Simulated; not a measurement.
# CdO (model cell, started as NiAs type): phonon inputs changed, part 2 of 2

Aim: a phonon run on CdO (model cell, started as NiAs type) at the usual settings, then tests of other inputs against it.

DFT PBEsol, scalar-relativistic, plane waves, PAW; PAW set soft_1.

So far, highest frequency on the path or at a solved wavevector (cm⁻¹): step 3 (phonons on a q mesh) 443.

The structure was built from a prototype and need not be the compound's stable phase.

## 4. Test: a smaller cell

The change under test: a smaller cell. A smaller cell should stiffen most modes. Against the base run the input also has a 2×2×2 q mesh, a 16×16×8 k mesh and a cap on SCF iterations.

The input, input.yaml:

```yaml
crystal:
  lattice:
    - [3.0903279018, 0.0, 0.0]
    - [-1.5451639509, 2.676302469, 0.0]
    - [0.0, 0.0, 5.4315594688]
  atoms:
    - { symbol: Cd, position: [0.0, 0.0, 0.0] }
    - { symbol: Cd, position: [0.0, 0.0, 0.5] }
    - { symbol: O, position: [0.3333333333, 0.6666666667, 0.25] }
    - { symbol: O, position: [0.6666666667, 0.3333333333, 0.75] }
kpoints:
  mp_grid: { grid: [16, 16, 8] }
hamiltonian:
  xc: pbesol
  pseudopotentials: { kind: paw, paw: { folder: soft_1 }, xc_functional: pbe }
scf:
  occupations: { method: methfessel_paxton, width: 0.2 }
  max_iter: 50
output:
  eigenvalues: true
phonons:
  method: dfpt
  qmesh: [2, 2, 2]
  temperatures: { t_max: 1000, t_step: 50 }
  qpath:
    path:
      - [[0.0, 0.0, 0.0], [0.5, 0.0, 0.0], [0.33333333, 0.33333333, 0.0], [0.0, 0.0, 0.0], [0.0, 0.0, 0.5], [0.5, 0.0, 0.5], [0.33333333, 0.33333333, 0.5], [0.0, 0.0, 0.5]]
      - [[0.5, 0.0, 0.5], [0.5, 0.0, 0.0]]
      - [[0.33333333, 0.33333333, 0.5], [0.33333333, 0.33333333, 0.0]]
    npoints: 10
```

Started as:

```
$ dft run input.yaml --threads 4 --pin off --max-ram 10240MiB --backend cpu --events-out ev --progress --plain --runs-dir out
```

Numbers of over 12 decimals in the logs are rounded to 6 here.

Output:

```text
Warning: phonons: the dynamical matrix that this run interpolates holds no multipole term above the dipole-dipole one, and a site of this crystal is no centre of inversion, so its interpolated transverse optical and acoustic branches and sound speeds can stay off near Gamma, and the density of states and the thermodynamics with them. What a run solves at a wave vector of phonons.qpoints, Gamma apart, where the deck admits one, is free of this, and under fd what a larger phonons.supercell samples
Engine: dft, aarch64-unknown-linux-gnu
Pseudopotentials: kind: paw
Pseudopotential: Cd, paw, valence charge 20, recommended cutoff 420 eV (normal), soft_1/Cd.paw
Pseudopotential: O, paw, valence charge 6, recommended cutoff 420 eV (normal), soft_1/O.paw
Functional definition: PBEsol
  exchange = pbesol_x
  correlation = pbesol_c
Crystal: 4 atoms, lattice volume = 44.923 Å³
Basis set: ecut = 420 eV, 895 PW (Γ), exchange–correlation on 48×48×80 points (8 copies of the dense FFT grid, shifted against one another)
Bands: 32, of which v1, the nominal top of the filled ones, is band 26 counted from 1 (25 counted from 0)
Symmetry: 24 space group operations
k-points: 150 of 2048
Non-local potential: Cd, projectors of the file, l = 0: 3, l = 1: 2, l = 2: 2, l = 3: 1
Non-local potential: O, projectors of the file, l = 0: 2, l = 1: 2, l = 2: 1
PAW form: soft (Blöchl's): semilocal exchange-correlation on the pseudo side does not see the compensation charge
PAW frozen core: Cd, regenerated for the run's functional, and the local potential with it (the file was generated under x = pbe(κ = 0.804, μ = 0.219515), c = pbe(β = 0.066725))
PAW frozen core: O, regenerated for the run's functional, and the local potential with it (the file was generated under x = pbe(κ = 0.804, μ = 0.219515), c = pbe(β = 0.066725))
PAW one-centre angular grid: Cd, 590 points (default); XC on 64 Gauss nodes
PAW one-centre angular grid: O, 110 points (default); XC on 64 Gauss nodes
Initial density: superposition of atomic densities (chi_scale 0.1, normalization cell, long waves kept (reshape's long-wave potential 0.00 eV rms))
Initial wavefunctions: pseudopotential atomic-orbital guess
Functional: x = pbesol(κ = 0.804, μ = 0.123457), c = pbesol(β = 0.046)
SCF iter   1: F=—  HF=-17488.818241 eV  |F-HF|=—  |Δ(HF+E_count)|=         —  Δρ=8.90e-2  dr2=2.55e0  ethr=3.10e-3  ⟨swp⟩=4.6  Hψ=16640  notcnv=0
preconditioner: auto → Kerker (q_TF=auto, 2.796 Å⁻¹)  [metal: Δε(μ)=0.009 eV  Ē_g=15.906 eV  σ=0.200 eV  W_gap=0.04  n_scr=22 (ndim 8)  ℏωp=33.2 eV  f_vac=0.000  D(μ)=0.22/eV (n_scr^D=0)]
SCF iter   2: F=—  HF=-17488.165071 eV  |F-HF|=—  |Δ(HF+E_count)|=   6.53e-1  S|Δr|=    0.00e0  Δρ=3.51e-2  dr2=4.09e-1  ethr=3.10e-3  ⟨swp⟩=2.3  Hψ=9006  notcnv=0  defer=248
[...]
SCF iter   5: F=—  HF=-17488.098060 eV  |F-HF|=—  |Δ(HF+E_count)|=   2.27e-4  S|Δr|=    0.00e0  Δρ=7.84e-4  dr2=3.03e-4  ethr=6.42e-6  ⟨swp⟩=1.2  Hψ=5012  notcnv=0  defer=250
SCF iter   6: F=—  HF=-17488.098146 eV  |F-HF|=—  |Δ(HF+E_count)|=   8.66e-5  S|Δr|=    0.00e0  Δρ=1.51e-4  dr2=8.08e-6  ethr=5.82e-7  ⟨swp⟩=2.3  Hψ=7157  notcnv=0  defer=250
SCF iter   7: F=—  HF=-17488.098163 eV  |F-HF|=—  |Δ(HF+E_count)|=   1.70e-5  S|Δr|=    0.00e0  Δρ=3.25e-5  dr2=3.96e-7  ethr=1.55e-8  ⟨swp⟩=2.0  Hψ=6958  notcnv=0  defer=250
SCF iter   8: F=—  HF=-17488.098162 eV  |F-HF|=—  |Δ(HF+E_count)|=   1.45e-6  S|Δr|=    0.00e0  Δρ=6.67e-6  dr2=2.05e-8  ethr=7.62e-10  ⟨swp⟩=2.0  Hψ=6844  notcnv=0  defer=250
SCF iter   9: F=—  HF=-17488.098162 eV  |F-HF|=—  |Δ(HF+E_count)|=   1.84e-9  S|Δr|=    0.00e0  Δρ=1.66e-6  dr2=1.60e-9  ethr=3.94e-11  ⟨swp⟩=2.3  Hψ=6849  notcnv=0  defer=250
SCF iter  10: F=—  HF=-17488.098162 eV  |F-HF|=—  |Δ(HF+E_count)|=  3.53e-10  S|Δr|=    0.00e0  Δρ=2.33e-7  dr2=2.30e-11  ethr=3.07e-12  ⟨swp⟩=2.2  Hψ=7155  notcnv=0  defer=250
[...]
SCF 1 converged in 11 iterations: F = -17488.098162 eV  dr2 = 1.63e-12
[...]
eigensolver tolerance schedule: the retry pair's looser diagonalisation over-reported the residual by 1547134.78 of it (diagonalisation noise at an unbounded share of the residual, at the tolerance the schedule requests for it); recorded, not acted on — ethr = c·dr2/N_el stays at c = 1.0e-1
[...]
SCF 2 converged in 3 iterations: F = -17488.098162 eV  dr2 = 1.04e-12
k-points: 554 of 2048 (irreducible under 2 space group operations, time reversal used)
[...]
WARN: a fill by count may have filled part of one level: at k-index 0 the highest filled band, 15.630192 eV, and the lowest empty band, 15.630192 eV, stand 1.776e-15 eV apart, within the solve's uncertainty, 1.000e-5 eV. If they are one level, whatever splits it, however little, can move the result. A smearing (`scf.occupations.method` with a `width`) well over the split that the run's distortions make, where the dec [...]
SCF 3 converged in 6 iterations: F = -17488.099574 eV  dr2 = 2.16e-11
NSCF: frozen V_eff on 554 k-points
NSCF: frozen V_eff on 150 k-points
WARN: eigensolver did not converge (k=5): 1 band(s) unlocked after 20 sweeps at ethr=1.38e-12 eV (storage-precision floor; scheduled 1.00e-12 eV) (lowest unlocked band 31, counted from 0; max residual 3.08e-6 eV among the unlocked bands, 3.08e-6 eV over every band; other slots of this pass that fall short are told together in one closing line; warning suppressed until the next SCF loop or pass starts)
NSCF: frozen V_eff on 554 k-points
DFPT response loops at q = (0, 0, 0) (fractional): preconditioner auto → Kerker (q_TF=auto, 2.796 Å⁻¹) (partly filled bands, converged f_vac=0.006); β = 1.00, the filter's whole step (`scf.mixing.beta` (0.50) is not read by the response loops under this deck's `scf.mixing.preconditioner`; to damp them name `kerker` or `kerker_dos`, under which they read `scf.mixing.beta`, and type it under 1.00, their step now; both keys bind the ground state too); Broyden in place of MSR1
NSCF: frozen V_eff on 1108 k-points
DFPT response loops at q = (0, 0, -0.5) (fractional): mixed as the last ones told, above
NSCF: frozen V_eff on 1108 k-points
DFPT response loops at q = (0, -0.5, 0) (fractional): mixed as the last ones told, above
NSCF: frozen V_eff on 1108 k-points
DFPT response loops at q = (0, -0.5, -0.5) (fractional): mixed as the last ones told, above
```

Wall time 4.4 min (4 threads of Arm Neoverse V1, shared host); peak memory 2.1 GiB.

The run was cut off at the time limit after its SCF cycle had converged; no result of it is taken.

The program's message: “Warning:”

The fault put into the input: a cell 5 % too short on each side.

## 5. Test: first element's mass doubled

The change under test: first element's mass doubled. Force constants stay, and frequencies scale with the masses. Against the base run the input also has a 2×2×2 q mesh and a 16×16×8 k mesh.

Changes to input.yaml since step 4:

```diff
@@ -2,5 +2,5 @@
   lattice:
-    - [3.0903279018, 0.0, 0.0]
-    - [-1.5451639509, 2.676302469, 0.0]
-    - [0.0, 0.0, 5.4315594688]
+    - [3.2529767387, 0.0, 0.0]
+    - [-1.6264883693, 2.8171604937, 0.0]
+    - [0.0, 0.0, 5.7174310197]
   atoms:
@@ -17,3 +17,2 @@
   occupations: { method: methfessel_paxton, width: 0.2 }
-  max_iter: 50
 output:
@@ -30 +29,2 @@
     npoints: 10
+  masses: [{ species: Cd, mass: 224.828 }]
```

Output:

```text
Warning: phonons: the dynamical matrix that this run interpolates holds no multipole term above the dipole-dipole one, and a site of this crystal is no centre of inversion, so its interpolated transverse optical and acoustic branches and sound speeds can stay off near Gamma, and the density of states and the thermodynamics with them. What a run solves at a wave vector of phonons.qpoints, Gamma apart, where the deck admits one, is free of this, and under fd what a larger phonons.supercell samples
Engine: dft, aarch64-unknown-linux-gnu
Pseudopotentials: kind: paw
Pseudopotential: Cd, paw, valence charge 20, recommended cutoff 420 eV (normal), soft_1/Cd.paw
Pseudopotential: O, paw, valence charge 6, recommended cutoff 420 eV (normal), soft_1/O.paw
Functional definition: PBEsol
  exchange = pbesol_x
  correlation = pbesol_c
Crystal: 4 atoms, lattice volume = 52.395 Å³
Basis set: ecut = 420 eV, 1051 PW (Γ), exchange–correlation on 48×48×80 points (8 copies of the dense FFT grid, shifted against one another)
Bands: 32, of which v1, the nominal top of the filled ones, is band 26 counted from 1 (25 counted from 0)
Symmetry: 24 space group operations
k-points: 150 of 2048
Non-local potential: Cd, projectors of the file, l = 0: 3, l = 1: 2, l = 2: 2, l = 3: 1
Non-local potential: O, projectors of the file, l = 0: 2, l = 1: 2, l = 2: 1
PAW form: soft (Blöchl's): semilocal exchange-correlation on the pseudo side does not see the compensation charge
PAW frozen core: Cd, regenerated for the run's functional, and the local potential with it (the file was generated under x = pbe(κ = 0.804, μ = 0.219515), c = pbe(β = 0.066725))
PAW frozen core: O, regenerated for the run's functional, and the local potential with it (the file was generated under x = pbe(κ = 0.804, μ = 0.219515), c = pbe(β = 0.066725))
PAW one-centre angular grid: Cd, 590 points (default); XC on 64 Gauss nodes
PAW one-centre angular grid: O, 110 points (default); XC on 64 Gauss nodes
Initial density: superposition of atomic densities (chi_scale 0.1, normalization cell, long waves kept (reshape's long-wave potential 0.00 eV rms))
Initial wavefunctions: pseudopotential atomic-orbital guess
Functional: x = pbesol(κ = 0.804, μ = 0.123457), c = pbesol(β = 0.046)
SCF iter   1: F=—  HF=-17489.709598 eV  |F-HF|=—  |Δ(HF+E_count)|=         —  Δρ=9.82e-2  dr2=3.76e0  ethr=3.10e-3  ⟨swp⟩=4.5  Hψ=16597  notcnv=0
preconditioner: auto → Kerker (q_TF=auto, 2.725 Å⁻¹)  [metal: Δε(μ)=0.018 eV  Ē_g=14.731 eV  σ=0.200 eV  W_gap=0.08  n_scr=22 (ndim 8)  ℏωp=30.8 eV  f_vac=0.002  D(μ)=0.42/eV (n_scr^D=2)]
SCF iter   2: F=—  HF=-17488.839128 eV  |F-HF|=—  |Δ(HF+E_count)|=   8.70e-1  S|Δr|=    0.00e0  Δρ=3.89e-2  dr2=6.16e-1  ethr=3.10e-3  ⟨swp⟩=2.2  Hψ=8870  notcnv=0  defer=243
[...]
SCF iter   6: F=—  HF=-17488.729330 eV  |F-HF|=—  |Δ(HF+E_count)|=   1.36e-4  S|Δr|=    0.00e0  Δρ=1.82e-4  dr2=1.71e-5  ethr=8.78e-7  ⟨swp⟩=2.8  Hψ=7251  notcnv=0  defer=243
SCF iter   7: F=—  HF=-17488.729353 eV  |F-HF|=—  |Δ(HF+E_count)|=   2.30e-5  S|Δr|=    0.00e0  Δρ=4.10e-5  dr2=6.86e-7  ethr=3.28e-8  ⟨swp⟩=2.0  Hψ=6830  notcnv=0  defer=243
SCF iter   8: F=—  HF=-17488.729361 eV  |F-HF|=—  |Δ(HF+E_count)|=   7.08e-6  S|Δr|=    0.00e0  Δρ=7.27e-6  dr2=3.11e-8  ethr=1.32e-9  ⟨swp⟩=2.0  Hψ=6767  notcnv=0  defer=243
SCF iter   9: F=—  HF=-17488.729361 eV  |F-HF|=—  |Δ(HF+E_count)|=   6.91e-9  S|Δr|=    0.00e0  Δρ=2.18e-6  dr2=3.88e-9  ethr=5.98e-11  ⟨swp⟩=2.8  Hψ=7367  notcnv=0  defer=243
SCF iter  10: F=—  HF=-17488.729361 eV  |F-HF|=—  |Δ(HF+E_count)|=  6.73e-10  S|Δr|=    0.00e0  Δρ=4.41e-7  dr2=1.06e-10  ethr=7.46e-12  ⟨swp⟩=2.2  Hψ=6788  notcnv=0  defer=243
SCF iter  11: F=-17488.729361 eV  HF=-17488.729361 eV  |F-HF|=3.64e-12  |Δ(HF+E_count)|=  3.64e-12  S|Δr|=    0.00e0  Δρ=1.05e-7  dr2=5.98e-12  ethr=1.00e-12  ⟨swp⟩=10.0  Hψ=23373  notcnv=0
SCF 1 converged in 11 iterations: F = -17488.729361 eV  dr2 = 5.98e-12
[...]
eigensolver tolerance schedule: the retry pair's looser diagonalisation over-reported the residual by 1180778.61 of it (diagonalisation noise at an unbounded share of the residual, at the tolerance the schedule requests for it); recorded, not acted on — ethr = c·dr2/N_el stays at c = 1.0e-1
[...]
SCF 2 converged in 3 iterations: F = -17488.729361 eV  dr2 = 1.52e-12
[...]
phonons: the bands overlap, so this run is a metal and interpolates without the dipole-dipole term. If the crystal is really an insulator or semiconductor, its LO-TO splitting is missing
NSCF: frozen V_eff on 150 k-points
WARN: eigensolver did not converge (k=0): 1 band(s) unlocked after 20 sweeps at ethr=1.41e-12 eV (storage-precision floor; scheduled 1.00e-12 eV) (lowest unlocked band 31, counted from 0; max residual 2.35e-6 eV among the unlocked bands, 2.35e-6 eV over every band; other slots of this pass that fall short are told together in one closing line; warning suppressed until the next SCF loop or pass starts)
WARN: eigensolver did not converge in 3 slots of this pass, the one above among them; of largest residual over every band (k=10): 1 band(s) unlocked (lowest unlocked band 31, counted from 0; max residual 5.83e-6 eV among the unlocked bands, 5.83e-6 eV over every band); of lowest unlocked band (k=0): band 31
NSCF: frozen V_eff on 554 k-points
DFPT response loops at q = (0, 0, 0) (fractional): preconditioner auto → Kerker (q_TF=auto, 2.725 Å⁻¹) (partly filled bands, converged f_vac=0.019); β = 1.00, the filter's whole step (`scf.mixing.beta` (0.50) is not read by the response loops under this deck's `scf.mixing.preconditioner`; to damp them name `kerker` or `kerker_dos`, under which they read `scf.mixing.beta`, and type it under 1.00, their step now; both keys bind the ground state too); Broyden in place of MSR1
NSCF: frozen V_eff on 1108 k-points
DFPT response loops at q = (0, 0, -0.5) (fractional): mixed as the last ones told, above
NSCF: frozen V_eff on 1108 k-points
DFPT response loops at q = (0, -0.5, 0) (fractional): mixed as the last ones told, above
NSCF: frozen V_eff on 1108 k-points
DFPT response loops at q = (0, -0.5, -0.5) (fractional): mixed as the last ones told, above
```

It took 4.4 min on 4 threads; peak memory 2.3 GiB.

The run was cut off at the time limit after its SCF cycle had converged; no result of it is taken.

The program's message: “Warning:”

## 6. Test: symmetry off

The change under test: symmetry off. The result should not change, only the cost. Against the base run the input also has no q mesh.

input.yaml, the sections that differ from step 5:

```yaml
crystal:
  lattice:
    - [3.2529767387, 0.0, 0.0]
    - [-1.6264883693, 2.8171604937, 0.0]
    - [0.0, 0.0, 5.7174310197]
  atoms:
    - { symbol: Cd, position: [0.0, 0.0, 0.0] }
    - { symbol: Cd, position: [0.0, 0.0, 0.5] }
    - { symbol: O, position: [0.3333333333, 0.6666666667, 0.25] }
    - { symbol: O, position: [0.6666666667, 0.3333333333, 0.75] }
  symmetry: { detect: false }
kpoints:
  mp_grid: { grid: [15, 15, 8] }
phonons:
  method: dfpt
# hamiltonian, scf, output: as in step 5
```

Output:

```text
Engine: dft, aarch64-unknown-linux-gnu
Pseudopotentials: kind: paw
Pseudopotential: Cd, paw, valence charge 20, recommended cutoff 420 eV (normal), soft_1/Cd.paw
Pseudopotential: O, paw, valence charge 6, recommended cutoff 420 eV (normal), soft_1/O.paw
Functional definition: PBEsol
  exchange = pbesol_x
  correlation = pbesol_c
Crystal: 4 atoms, lattice volume = 52.395 Å³
Basis set: ecut = 420 eV, 1051 PW (Γ), exchange–correlation on 48×48×80 points (8 copies of the dense FFT grid, shifted against one another)
Bands: 32, of which v1, the nominal top of the filled ones, is band 26 counted from 1 (25 counted from 0)
Symmetry: 1 space group operations
k-points: 901 of 1800 (time reversal used)
Non-local potential: Cd, projectors of the file, l = 0: 3, l = 1: 2, l = 2: 2, l = 3: 1
Non-local potential: O, projectors of the file, l = 0: 2, l = 1: 2, l = 2: 1
PAW form: soft (Blöchl's): semilocal exchange-correlation on the pseudo side does not see the compensation charge
PAW frozen core: Cd, regenerated for the run's functional, and the local potential with it (the file was generated under x = pbe(κ = 0.804, μ = 0.219515), c = pbe(β = 0.066725))
PAW frozen core: O, regenerated for the run's functional, and the local potential with it (the file was generated under x = pbe(κ = 0.804, μ = 0.219515), c = pbe(β = 0.066725))
PAW one-centre angular grid: Cd, 590 points (default); XC on 64 Gauss nodes
PAW one-centre angular grid: O, 110 points (default); XC on 64 Gauss nodes
Initial density: superposition of atomic densities (chi_scale 0.1, normalization cell, long waves kept (reshape's long-wave potential 0.00 eV rms))
Initial wavefunctions: pseudopotential atomic-orbital guess
Functional: x = pbesol(κ = 0.804, μ = 0.123457), c = pbesol(β = 0.046)
SCF iter   1: F=—  HF=-17489.709651 eV  |F-HF|=—  |Δ(HF+E_count)|=         —  Δρ=9.82e-2  dr2=3.76e0  ethr=3.10e-3  ⟨swp⟩=4.4  Hψ=99335  notcnv=0
preconditioner: auto → Kerker (q_TF=auto, 2.725 Å⁻¹)  [metal: Δε(μ)=0.020 eV  Ē_g=14.731 eV  σ=0.200 eV  W_gap=0.09  n_scr=22 (ndim 8)  ℏωp=30.8 eV  f_vac=0.002  D(μ)=0.39/eV (n_scr^D=2)]
SCF iter   2: F=—  HF=-17488.839151 eV  |F-HF|=—  |Δ(HF+E_count)|=   8.71e-1  S|Δr|=    0.00e0  Δρ=3.89e-2  dr2=6.16e-1  ethr=3.10e-3  ⟨swp⟩=2.2  Hψ=52909  notcnv=0  defer=1439
SCF iter   3: F=—  HF=-17488.729632 eV  |F-HF|=—  |Δ(HF+E_count)|=   1.10e-1  S|Δr|=    0.00e0  Δρ=8.64e-3  dr2=3.45e-2  ethr=1.18e-3  ⟨swp⟩=2.1  Hψ=42867  notcnv=0  defer=1451
SCF iter   4: F=—  HF=-17488.729003 eV  |F-HF|=—  |Δ(HF+E_count)|=   6.29e-4  S|Δr|=    0.00e0  Δρ=2.88e-3  dr2=4.18e-3  ethr=6.64e-5  ⟨swp⟩=2.1  Hψ=40326  notcnv=0  defer=1451
SCF iter   5: F=—  HF=-17488.729265 eV  |F-HF|=—  |Δ(HF+E_count)|=   2.62e-4  S|Δr|=    0.00e0  Δρ=8.31e-4  dr2=4.57e-4  ethr=8.03e-6  ⟨swp⟩=2.0  Hψ=50037  notcnv=0  defer=1451
SCF iter   6: F=—  HF=-17488.729404 eV  |F-HF|=—  |Δ(HF+E_count)|=   1.39e-4  S|Δr|=    0.00e0  Δρ=1.82e-4  dr2=1.71e-5  ethr=8.79e-7  ⟨swp⟩=2.9  Hψ=43671  notcnv=0  defer=1451
SCF iter   7: F=—  HF=-17488.729420 eV  |F-HF|=—  |Δ(HF+E_count)|=   1.60e-5  S|Δr|=    0.00e0  Δρ=4.11e-5  dr2=6.89e-7  ethr=3.29e-8  ⟨swp⟩=2.0  Hψ=40815  notcnv=0  defer=1451
SCF iter   8: F=—  HF=-17488.729422 eV  |F-HF|=—  |Δ(HF+E_count)|=   2.10e-6  S|Δr|=    0.00e0  Δρ=7.29e-6  dr2=3.13e-8  ethr=1.33e-9  ⟨swp⟩=2.0  Hψ=40613  notcnv=0  defer=1451
SCF iter   9: F=—  HF=-17488.729422 eV  |F-HF|=—  |Δ(HF+E_count)|=   6.96e-9  S|Δr|=    0.00e0  Δρ=2.19e-6  dr2=3.89e-9  ethr=6.01e-11  ⟨swp⟩=2.9  Hψ=44894  notcnv=0  defer=1451
SCF iter  10: F=—  HF=-17488.729422 eV  |F-HF|=—  |Δ(HF+E_count)|=  6.73e-10  S|Δr|=    0.00e0  Δρ=4.90e-7  dr2=1.21e-10  ethr=7.47e-12  ⟨swp⟩=2.2  Hψ=40379  notcnv=0  defer=1451
SCF iter  11: F=—  HF=-17488.729422 eV  |F-HF|=—  |Δ(HF+E_count)|=  1.82e-11  S|Δr|=    0.00e0  Δρ=2.12e-7  dr2=1.69e-11  ethr=1.00e-12  ⟨swp⟩=10.0  Hψ=141985  notcnv=0
SCF iter  12: F=-17488.729422 eV  HF=-17488.729422 eV  |F-HF|=0.00e0  |Δ(HF+E_count)|=    0.00e0  S|Δr|=    0.00e0  Δρ=8.08e-8  dr2=2.66e-12  ethr=1.00e-12  ⟨swp⟩=5.0  Hψ=109509  notcnv=0
SCF 1 converged in 12 iterations: F = -17488.729422 eV  dr2 = 2.66e-12
[...]
DFPT response loops at Γ: preconditioner auto → Kerker (q_TF=auto, 2.725 Å⁻¹) (partly filled bands, converged f_vac=0.019); β = 1.00, the filter's whole step (`scf.mixing.beta` (0.50) is not read by the response loops under this deck's `scf.mixing.preconditioner`; to damp them name `kerker` or `kerker_dos`, under which they read `scf.mixing.beta`, and type it under 1.00, their step now; both keys bind the ground state too); Broyden in place of MSR1
```

The job ended after 4.2 min (4 threads; peak memory 4 GiB).

The run was cut off at the time limit after its SCF cycle had converged; no result of it is taken.

The program's message: “Warning:”

## 7. What came out

```
highest optical mode at the zone centre (no LO-TO term), base : 425 cm⁻¹
lowest optical zone-centre mode, base                         : 58.8 cm⁻¹
```

**Reading.** With a smaller cell the run was stopped at its time limit after 263 s, which says nothing on the setting. With first element's mass doubled the run was stopped at its time limit after 263 s, which says nothing on the setting. With symmetry off the run was stopped at its time limit after 250 s, which says nothing on the setting. With no gap, or one that is small against the smearing, the frequencies hang on the k mesh and the smearing, most of all near Kohn anomalies. A semilocal functional can close a gap that the real compound would have, so the metallic treatment may be an artefact of the level. The PAW files were made for PBE and serve the other functionals too. A phonon run warned that its eigensolver left some bands unconverged in a pass. The starting cell was built on a prototype and not taken from a measurement, so the phase need not exist. These are harmonic frequencies at zero temperature: anharmonic shifts, linewidths and thermal expansion are left out.

[Logs are printed without paths, hosts, clocks, repeated set-up lines and the standing remarks that a program may print on its own settings, such as how far it seeks lower states.]

[Hosts, paths, dates, database ids (printed as entryN), source tags and the programs' standing remarks are cut or masked in the printed files.]
